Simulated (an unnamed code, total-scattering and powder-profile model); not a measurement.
## Local structure from G(r)

The sample is crystalline TiBi3C. G(r) = 4πr[ρ(r) − ρ₀] is calculated in real space: each pair gives a Gaussian of variance (Ui + Uj)(1 − δ₂/r² + Qbroad²r²) and weight bi bj/⟨b⟩², damped by exp(−(Qdamp r)²/2) and cut at Qmax. Settings: neutron weights, Uiso Bi 0.0048, Ti 0.008, C 0.0092 Å², Qmax 30 Å⁻¹, Qdamp 0.02 Å⁻¹, Qbroad 0.02 Å⁻¹, δ₂ 2 Å², r up to 14.0 Å, spherical particle of diameter 12 Å.

```text
 1.00  -0.49   1.20  -0.57   1.40  -0.65   1.60  -0.72
 1.80  -0.78   2.00  -0.84   2.20  -0.58   2.40   3.79
 2.60  -0.05   2.80  -1.02   3.00  -1.05   3.20  -1.03
 3.40   3.72   3.60  -0.54   3.80  -1.16   4.00  -1.38
 4.20  -1.98   4.40  -1.37   4.60  -0.98   4.80   1.90
 5.00  -0.00   5.20  -0.51   5.40   2.67   5.60   0.09
 5.80  -0.19   6.00   1.45   6.20  -0.96   6.40  -0.95
 6.60  -0.80   6.80   1.32   7.00   0.29   7.20   0.77
 7.40   0.32   7.60   0.23   7.80  -0.31   8.00  -0.99
 8.20  -0.66   8.40   0.17   8.60  -0.09   8.80   0.09
 9.00   0.35   9.20   0.01   9.40  -0.33   9.60  -0.16
 9.80  -0.01  10.00   0.22  10.20   0.07  10.40  -0.05
10.60  -0.13  10.80   0.09  11.00   0.05  11.20   0.02
11.40  -0.00  11.60  -0.01  11.80   0.00  12.00  -0.00
12.20  -0.00  12.40  -0.00  12.60  -0.00  12.80  -0.00
13.00  -0.00  13.20  -0.00  13.40  -0.00  13.60  -0.00
13.80  -0.00  14.00  -0.00
```
(pairs of r in Å and G in Å⁻²)

Q: Which pairs make the first peaks, at what distances and how many?

| maximum (Å) | G (Å⁻²) | heaviest pairs near it |
| --- | --- | --- |
| 2.42 | 3.9 | Bi–C 2.427 Å, 2 per Bi on average |
| 3.43 | 4.0 | Bi–Bi 3.432 Å, 8 per Bi on average; Bi–Ti 3.432 Å, 4 per Bi on average (negative weight) |

Weights bi bj/⟨b⟩² an atom pair: Bi–Bi 2.19, Bi–Ti -0.88, Bi–C 1.71, Ti–Ti 0.36, Ti–C -0.69, C–C 1.33.

Pairs of Ti with the other elements have negative weight and lower G where they fall.

Below the shortest distance G follows −4πρ₀r with ρ₀ = 0.0437 Å⁻³, a slope of -0.550 Å⁻³, scaled by the particle's shape factor. The cut at Qmax adds ripples of period 2π/Qmax = 0.21 Å.

The structure:

Space group Pm-3m (no. 221), a = 4.8536 Å.

| site | atom | x | y | z |
| --- | --- | --- | --- | --- |
| 3c | Bi | 1/2 | 0 | 1/2 |
| 1a | Ti | 0 | 0 | 0 |
| 1b | C | 1/2 | 1/2 | 1/2 |

A made-up structure: cell and coordinates come from a PBEsol relaxation of a made-up starting structure.

Cost of the run (unnamed code, cell relaxation, PBEsol, TiBi3C, 5 atoms, k-mesh 6×6×6, cutoff 420 eV): 6 s of wall time on 4 threads of Arm Neoverse V2, shared host.

[Logs are printed without paths, hosts, clocks, repeated set-up lines and the standing remarks that a program may print on its own settings, such as how far it seeks lower states.]

[A formula made up here can match a known compound.]
